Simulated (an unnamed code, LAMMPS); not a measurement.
# Amorphous 59Ga2O3-41P2O5 (mol %) (128 atoms) in motion, part 3 of 3

Wanted: a short trajectory of amorphous 59Ga2O3-41P2O5 (mol %) (128 atoms) with its pair distributions.

unnamed code; Kohn-Sham DFT, revPBE, PAW (set soft_2), plane waves.

The cell: 26 Ga, 18 P and 84 O. The quench rate of 100 K/ps far exceeds what a furnace or splat quench reaches. The network of bonds at the start is that of the classical potential that made the cell. The Brillouin zone is sampled at Γ only, in a cell whose shortest periodic width is 11 Å.

So far. Step 4 (Dynamics started at 300 K): Over the second half of 120 fs the temperature averages 423 K, falling from about 450 to 408 K (means over the first and last quarter of that half). The conserved energy stays within 0.11 meV/atom, peak to peak. From first frame to last O has the largest mean square displacement, 0.11 Å² at the end; the farthest move is 0.70 Å. The mean temperature of 423 K lies well off the 300 K of the input, so the thermostat hasn't yet brought the run to equilibrium.

### Step 6. Single point at the last frame

The last frame is solved once more, with the analyses that the dynamics left out.

Input file input.yaml:

```yaml
crystal:
  lattice:
    - [11.45846, 0.0, 0.0]
    - [0.0, 11.45846, 0.0]
    - [0.0, 0.0, 11.45846]
  atoms:
    - { symbol: Ga, position: [0.94327, 0.58678, 0.54124] }
    - { symbol: Ga, position: [0.75917, 0.40107, 0.17703] }
    - { symbol: Ga, position: [0.4966, 0.78858, 0.7979] }
    - { symbol: Ga, position: [0.40656, 0.11761, 0.70326] }
    - { symbol: Ga, position: [0.72579, 0.89171, 0.81109] }
    - { symbol: Ga, position: [0.8792, 0.06637, 0.04276] }
    - { symbol: Ga, position: [0.8642, 0.13957, 0.75754] }
    - { symbol: Ga, position: [0.64882, 0.61439, 0.40501] }
    - { symbol: Ga, position: [0.23292, 0.6891, 0.86089] }
    - { symbol: Ga, position: [0.54968, 0.87907, 0.5728] }
    - { symbol: Ga, position: [0.24146, 0.0028, 0.46837] }
    - { symbol: Ga, position: [0.49989, 0.48181, 0.88626] }
    - { symbol: Ga, position: [0.48835, 0.73478, 0.03157] }
    - { symbol: Ga, position: [0.4726, 0.39272, 0.61733] }
    - { symbol: Ga, position: [0.23881, 0.39195, 0.82159] }
    - { symbol: Ga, position: [0.49801, 0.06331, 0.41263] }
    - { symbol: Ga, position: [0.07725, 0.5469, 0.0012] }
    - { symbol: Ga, position: [0.73121, 0.65969, 0.9891] }
    - { symbol: Ga, position: [0.76375, 0.41711, 0.89961] }
    - { symbol: Ga, position: [0.65015, 0.18891, 0.8738] }
    - { symbol: Ga, position: [0.29375, 0.26855, 0.47549] }
    - { symbol: Ga, position: [0.14343, 0.39127, 0.26982] }
    - { symbol: Ga, position: [0.34328, 0.17349, 0.23145] }
    - { symbol: Ga, position: [0.24094, 0.76989, 0.15654] }
    - { symbol: Ga, position: [0.06048, 0.85068, 0.97853] }
    - { symbol: Ga, position: [0.87187, 0.04528, 0.34307] }
    - { symbol: P, position: [0.659, 0.19852, 0.59918] }
    - { symbol: P, position: [0.21576, 0.53228, 0.49585] }
    - { symbol: P, position: [0.11123, 0.00244, 0.23816] }
    - { symbol: P, position: [0.13982, 0.17783, 0.67765] }
    - { symbol: P, position: [0.3497, 0.50437, 0.12342] }
    - { symbol: P, position: [0.64049, 0.14643, 0.15048] }
    [... 90 atom lines left out ...]
    - { symbol: O, position: [0.54502, 0.51314, 0.70345] }
    - { symbol: O, position: [0.75516, 0.75735, 0.1121] }
    - { symbol: O, position: [0.14432, 0.71044, 0.01748] }
    - { symbol: O, position: [0.62713, 0.1163, 0.0182] }
    - { symbol: O, position: [0.71049, 0.57556, 0.55476] }
    - { symbol: O, position: [0.78927, 0.18057, 0.62161] }
kpoints:
  mp_grid: { grid: [1, 1, 1] }
hamiltonian:
  xc: revpbe
scf:
  occupations: { method: fixed }
output:
  forces: true
  stress: true
  populations: true
  dos:
    method: { smearing: { sigma: 0.1 } }
    de: 0.1
    projected: { site_lists: { Ga: [Ga], O: [O], P: [P] } }
  eigenvalues: true
  write_density: true
  write_potential: true
  volumetric_format: npy
  elf: true
```

The run is started by

```bash
$ dft run input.yaml --threads 4 --pin off --max-ram 8192MiB --backend cpu --events-out ev --progress --plain --runs-dir out
```

Numbers of over 12 decimals in the logs are rounded to 6 here.

What it wrote:

```text
[...]
Crystal: 128 atoms, lattice volume = 1504.453 Å³
Basis set: ecut = 420 eV, 29423 PW (Γ), exchange–correlation on 160×160×160 points (8 copies of the dense FFT grid, shifted against one another)
Bands: 594, of which v1, the nominal top of the filled ones, is band 466 counted from 1 (465 counted from 0)
Symmetry: 1 space group operations
[...]
k-points: 1
[...]
SCF iter   1: F=—  HF=-159904.282547 eV  |F-HF|=—  |Δ(HF+E_count)|=         —  Δρ=4.59e-3  dr2=3.41e-1  ethr=1.77e-3  ⟨swp⟩=5.0  Hψ=2403  notcnv=0  defer=125
[...]
SCF iter  10: F=-159904.230878 eV  HF=-159904.230878 eV  |F-HF|=8.08e-8  |Δ(HF+E_count)|=   2.11e-7  Δρ=1.73e-6  dr2=5.36e-8  ethr=1.07e-11  ⟨swp⟩=23.0  Hψ=5953  notcnv=0
SCF 1 converged in 10 iterations: F = -159904.230878 eV  dr2 = 5.36e-8
[...]
SCF converged after 10 iterations
Free energy (F): -159904.230878 eV
[...]
Internal energy: -159904.230878 eV  (E = F + TS)
E sigma→0 (E₀):  -159904.230878 eV
Fermi energy:    6.004805 eV
[...]
--- Forces (eV/Å), atoms counted from 1 ---
  atom   1  Ga    -0.52861261     0.16381185    -0.30495943
  atom   2  Ga    -0.83672105    -1.07310489    -2.19687804
  atom   3  Ga     0.77398882     0.79953032    -0.60247508
  atom   4  Ga     0.31187755    -0.30619465    -0.13189854
  atom   5  Ga    -0.03758056     0.38191436     0.33731594
  atom   6  Ga    -0.16021998    -1.38383581    -0.16549922
  atom   7  Ga     0.45237949    -0.51992273     0.76381982
  atom   8  Ga    -0.51850174     0.59661766    -0.03868585
  atom   9  Ga    -0.52120232     0.12587293     0.68082725
  atom  10  Ga     0.00059348     0.64154040    -0.00698411
  atom  11  Ga     0.94202302     0.52657630     0.54699201
  atom  12  Ga     0.22403167    -0.83739305    -0.50661851
  atom  13  Ga    -0.20442599     0.90648067    -0.00664824
  atom  14  Ga    -0.75280342     0.72688738     0.83803128
[...]
atom 127  O      0.40146447    -0.10960162    -0.97626196
  atom 128  O     -0.54584118     0.05086930    -0.39299738
  max |Σ_I F_I| component: 1.17e-4 eV/Å
--- Stress (GPa, compression-positive) ---
        4.102681      -0.771779       1.178818
       -0.771778       1.479289      -2.093004
        1.178817      -2.093004       0.580885
  P = ⅓ Tr σ = 2.0543 GPa (20.543 kbar)
--- Band table (eV) ---
[...]
--- Löwdin populations: 128 sites ---
  site symbol       q [e]
     0     Ga     11.8600
     1     Ga     11.8861
     2     Ga     11.9682
[...]
127      O      6.6738
  spilling = 0.009060 (of n_electrons = 932.000000)
```

Run time: 89 s. Hardware: 4 threads of Arm Neoverse N1, shared host; peak memory 2.6 GiB.

Numbers from this run:

| Item | Value |
| --- | --- |
| free energy | -159904.2309 eV |
| free energy per atom | -1249.2518 eV/atom |
| SCF cycles | 10 |
| pressure | 2.054 GPa |
| r.m.s. force component | 0.8979 eV/Å |
| longest force | 3.746 eV/Å |
| Fermi energy | 6.005 eV |
| gap (highest filled to lowest empty level) | 1.945 eV |
| spilling of the projection | 0.00906 |

Neighbours are counted within 2.50 Å (O-Ga), 2.08 Å (O-P), the cutoffs taken from the dynamics.

Length of the force by element and coordination:

| element | coordination | atoms | mean length of the force (eV/Å) | spread | least | most |
| --- | --- | --- | --- | --- | --- | --- |
| Ga | all | 26 | 1.11 | 0.536 | 0.243 | 2.58 |
| Ga | 4 | 4 | 0.979 | 0.302 | 0.650 | 1.45 |
| Ga | 5 | 15 | 1.22 | 0.594 | 0.457 | 2.58 |
| Ga | 6 | 7 | 0.956 | 0.446 | 0.243 | 1.34 |
| O | all | 84 | 1.31 | 0.698 | 0.107 | 3.05 |
| O | 2 | 52 | 1.34 | 0.702 | 0.107 | 2.77 |
| O | 3 | 27 | 1.31 | 0.733 | 0.227 | 3.05 |
| O | 4 | 5 | 1.06 | 0.291 | 0.602 | 1.39 |
| P | all | 18 | 2.01 | 0.819 | 0.961 | 3.75 |

Löwdin charges by element and coordination (they lack the spilled electrons, 0.066 e an atom on average):

| element | coordination | atoms | mean charge (e) | spread | least | most |
| --- | --- | --- | --- | --- | --- | --- |
| Ga | all | 26 | 1.09 | 0.0324 | 1.03 | 1.15 |
| Ga | 4 | 4 | 1.11 | 0.0179 | 1.09 | 1.14 |
| Ga | 5 | 15 | 1.08 | 0.031 | 1.05 | 1.15 |
| Ga | 6 | 7 | 1.07 | 0.0312 | 1.03 | 1.13 |
| O | all | 84 | -0.699 | 0.0278 | -0.748 | -0.618 |
| O | 2 | 52 | -0.713 | 0.0197 | -0.748 | -0.674 |
| O | 3 | 27 | -0.679 | 0.0188 | -0.726 | -0.636 |
| O | 4 | 5 | -0.651 | 0.0228 | -0.685 | -0.618 |
| P | all | 18 | 2.16 | 0.0278 | 2.12 | 2.20 |

Density of states as counts of states in windows of 1 eV (from the Fermi level), total and the larger projections:

| from (eV) | to (eV) | total | O p | Ga s | Ga d |
| --- | --- | --- | --- | --- | --- |
| -14 | -13 | 168.3 | 3.3 | 0.2 | 161.5 |
| -13 | -12 | 7.3 | 0.2 | 0.1 | 6.0 |
| -12 | -11 | 2.0 | 1.1 | 0.0 | 0.1 |
| -11 | -10 | 5.1 | 2.8 | 0.2 | 0.2 |
| -10 | -9 | 16.2 | 8.9 | 1.7 | 0.5 |
| -9 | -8 | 19.3 | 11.4 | 2.2 | 0.4 |
| -8 | -7 | 30.0 | 19.3 | 4.0 | 0.4 |
| -7 | -6 | 43.0 | 29.1 | 2.1 | 0.6 |
| -6 | -5 | 49.0 | 34.7 | 1.5 | 0.6 |
| -5 | -4 | 54.5 | 43.3 | 1.3 | 0.5 |
| -4 | -3 | 73.4 | 63.7 | 0.8 | 0.6 |
| -3 | -2 | 89.5 | 82.0 | 0.5 | 0.7 |
| -2 | -1 | 85.2 | 80.9 | 0.3 | 0.5 |
| -1 | 0 | 35.7 | 34.2 | 0.1 | 0.2 |
| 0 | 1 | 1.1 | 1.1 | 0.0 | 0.0 |
| 1 | 2 | 1.5 | 0.2 | 0.8 | 0.0 |
| 2 | 3 | 1.2 | 0.2 | 0.6 | 0.0 |
| 3 | 4 | 12.2 | 2.7 | 5.4 | 0.0 |
| 4 | 5 | 22.7 | 5.3 | 9.7 | 0.0 |

With fixed occupations the program's Fermi level is the highest filled level; weight inside the gap is the broadening of levels at its edges.

Between -23 and -14 eV lie 252 more states.

The levels nearest the highest filled one (over half full), pooled over k-points and spins:

| level less the highest filled one (eV) | occupation |
| --- | --- |
| -0.61 | 2 |
| -0.591 | 2 |
| -0.571 | 2 |
| -0.314 | 2 |
| -0.116 | 2 |
| 0 | 2 |
| 1.94 | 0 |
| 3.02 | 0 |
| 3.47 | 0 |
| 3.57 | 0 |
| 3.64 | 0 |
| 3.76 | 0 |

Electrostatic potential energy in the bc plane at fractional x = 0.224, with atoms of Ga and P and O within 0.2 Å of it. With pseudopotentials it is smooth inside the atoms' cores, unlike the true potential.

Ten even steps from '0' (-35 eV) to '9' (12 eV), each cell a mean:
```
72158886114999999999888899988777
86689985002888898888755678853567
99999998656655684357444458610278
99999999986444465467444458854699
99989999985444478898644578999999
98312799987544689999875479999999
98200688998888899999960027999999
99755778899999999999971027999999
99998778999999999999986445799999
89998888999999988888986313557999
67887468888998762237887545100587
34687567667898720004788887200554
43478886556898720004899999877743
34689987667899872257999999999854
67889999888999950038999999999986
89999999855888850049999999999998
99999999733677886689999999999999
88768999987766889999999888899999
86103899998877899999998655689999
97214999999998657999986444468999
99889999999997101799986444468999
99999999999997202799997644689999
99999999999999878999999888899999
85579888889999999999999999999888
```
Columns run along b (11.5 Å; values clipped at the 3rd and 97th percentile), rows up along c (11.5 Å). Atoms in or near the plane, at fractional coordinates: Ga at (0.69, 0.86), Ga at (0.39, 0.82), Ga at (0.77, 0.16), P at (0.53, 0.50), O at (0.10, 0.73), O at (0.72, 0.71), O at (0.47, 0.12), O at (0.28, 0.94), O at (0.53, 0.36), O at (0.86, 0.53).

Valence density in the bc plane at fractional x = 0.224, with atoms of Ga and P and O within 0.2 Å of it. It is the smooth field of the valence electrons, not physical close to the nuclei.

Ten steps, logarithmic in the rise over the least value, from '_' (0 e/Å³) to '@' (26 e/Å³), each cell a mean:
```
--++++==::..::==++**==::__________________........__....::::....
::----::....::==****++::..____..::::::....::--::....::======::..
......______..::====--::----::::==++==::--##@@**::::--++**++--..
________________....::++%%%%==--====--::--%%@@##::..::====--..__
__..::::::..______..::**@@%%==::::::....::====--............____
__::++**++--..__....::::----..__________..::====--..____________
..--++****--::....::::::..______________..--****++--..__________
__..--====::......::::..________________..--++**++--..__________
____..................____________________..--==--::....________
______..::::::..________..::::......______....::::::--==--::____
......::--==--::..____....::----::::::..........::--++****==::..
**==::::--==--::::........::----::..::::::........--++****==--==
@@##::........::::::..____....::::::::::....______..::----::--%%
##==::________........______..::====--..__________________..::++
::..____________..::....____..==****++::____________________..::
______________..::====::....::==****++::______________________..
____....______..--====--::....::----::..__......________________
..::----::..__..::----::::....____________........______________
..==****==::..____................________....::--::..__________
..--++**==::____________..::--==--..________::++%%%%==....______
__..::::::______________..--**##**--..______..++%%%%==....______
________________________..--++**++--..______..::----::..________
__......__________________..::--::..______..........____________
::====--..__....::::..____________________....::..____________..
```
Columns run along b (11.5 Å), rows up along c (11.5 Å). Atoms in or near the plane, at fractional coordinates: Ga at (0.69, 0.86), Ga at (0.39, 0.82), Ga at (0.77, 0.16), P at (0.53, 0.50), O at (0.10, 0.73), O at (0.72, 0.71), O at (0.47, 0.12), O at (0.28, 0.94), O at (0.53, 0.36), O at (0.86, 0.53).

Mean Löwdin charges: Ga +1.09, O -0.70, P +2.16 e (they miss 0.91 % of the electrons, so they add up to more than the cell's charge). The largest share in the top eV of filled states is O p (97 % of the projected weight), and in the lowest eV of empty states Ga s (53 % of the projected weight).

Local excerpt of 13 atoms (numbers count through the whole input) about Ga8, which has 4 bonded neighbours where the commonest count for Ga is 5; x, y, z are measured from there.

| atom | x | y | z | distance (Å) | bonds | Löwdin charge (e) | Fx | Fy | Fz (eV/Å) |
| --- | --- | --- | --- | --- | --- | --- | --- | --- | --- |
| Ga8 | 0.00 | 0.00 | 0.00 | 0.00 | 4 | 1.12 | -0.52 | 0.60 | -0.04 |
| O58 | 1.41 | 0.70 | -0.96 | 1.84 | 2 | -0.72 | -0.60 | 1.00 | -0.62 |
| O127 | 0.71 | -0.44 | 1.72 | 1.91 | 2 | -0.69 | 0.40 | -0.11 | -0.98 |
| O46 | -0.27 | -1.53 | -1.17 | 1.94 | 3 | -0.68 | -0.59 | -0.04 | -0.11 |
| O117 | -1.65 | 0.97 | -0.43 | 1.96 | 2 | -0.72 | 0.39 | 0.37 | -0.15 |
| O83 | -1.86 | -1.53 | 0.74 | 2.52 | 2 | -0.69 | 0.44 | -0.39 | -2.67 |
| P33 | -1.67 | -2.15 | -0.74 | 2.82 | 4 | 2.13 | -0.46 | -0.06 | 0.84 |
| O91 | 0.56 | 2.58 | 1.24 | 2.92 | 2 | -0.72 | 1.55 | 0.21 | 0.00 |
| P34 | 0.21 | -0.39 | 3.18 | 3.21 | 4 | 2.19 | -2.34 | -1.62 | 0.06 |
| P37 | 1.79 | 1.89 | -1.94 | 3.24 | 4 | 2.19 | 0.40 | -1.21 | -0.34 |
| P42 | -1.96 | 2.27 | -1.24 | 3.25 | 4 | 2.12 | -0.73 | -0.36 | -1.03 |
| O59 | 2.30 | -2.21 | -1.22 | 3.41 | 2 | -0.72 | 1.16 | -0.62 | 1.97 |
| O107 | 2.91 | 1.62 | 1.39 | 3.61 | 2 | -0.73 | -0.03 | 0.37 | -0.14 |

The column of bonds counts only the pairs O-Ga within 2.50 Å, O-P within 2.08 Å; other neighbours, such as metal atoms beside each other in a compound, aren't counted, and periodic images can show an atom twice.

### Step 7. Results

```json
{
  "mean temperature, second half": "423.3 K",
  "temperature swing, second half": "22.51 K",
  "slope of the conserved energy against time, by least squares": "-0.3098 meV/atom/ps",
  "free energy per atom": "-1249.2518 eV/atom",
  "pressure": "2.054 GPa",
  "r.m.s. force component": "0.8979 eV/Å",
  "gap (highest filled to lowest empty level)": "1.945 eV",
  "wall time of the 3 DFT runs": "62 min"
}
```

What this shows: Over the second half of 120 fs the temperature averages 423 K, falling from about 450 to 408 K (means over the first and last quarter of that half). The conserved energy stays within 0.11 meV/atom, peak to peak. The mean temperature of 423 K lies well off the 300 K of the input, so the thermostat hasn't yet brought the run to equilibrium. The count of bonds goes from 212 in the first frame to 205 in the last, by one set of cutoffs: 10 pairs passed out of them and 3 came within. The run spans 0.12 ps, too short for its means to be equilibrium values. Counting bonds as in the table, 58 % of Ga atoms have 5, 62 % of O atoms have 2 and all P atoms have 4 bonded neighbours. 62 % of the oxygens bridge two formers (P and Ga) and 0 % are non-bridging; 32 % join three; 6 % join four.

The highest filled and lowest empty levels differ by 1.94 eV (at Γ alone); a semilocal functional tends to put such gaps too low. In a disordered cell it changes from sample to sample, and tail or defect levels can set it.

What to keep in mind: The network of bonds at the start is that of the classical potential that made the cell; in DFT 10 of its 212 bonded pairs passed out of the cutoffs and 3 came within them. The stress is far from hydrostatic: its diagonal is 4.1, 1.5, 0.6 GPa, compression counted positive. The pressure of 2.1 GPa is that of one thermal frame at a volume set beforehand, without the kinetic term.

[Logs are printed without paths, hosts, clocks, repeated set-up lines and the standing remarks that a program may print on its own settings, such as how far it seeks lower states.]

[Hosts, paths, dates, database ids (printed as entryN), source tags and the programs' standing remarks are cut or masked in the printed files.]
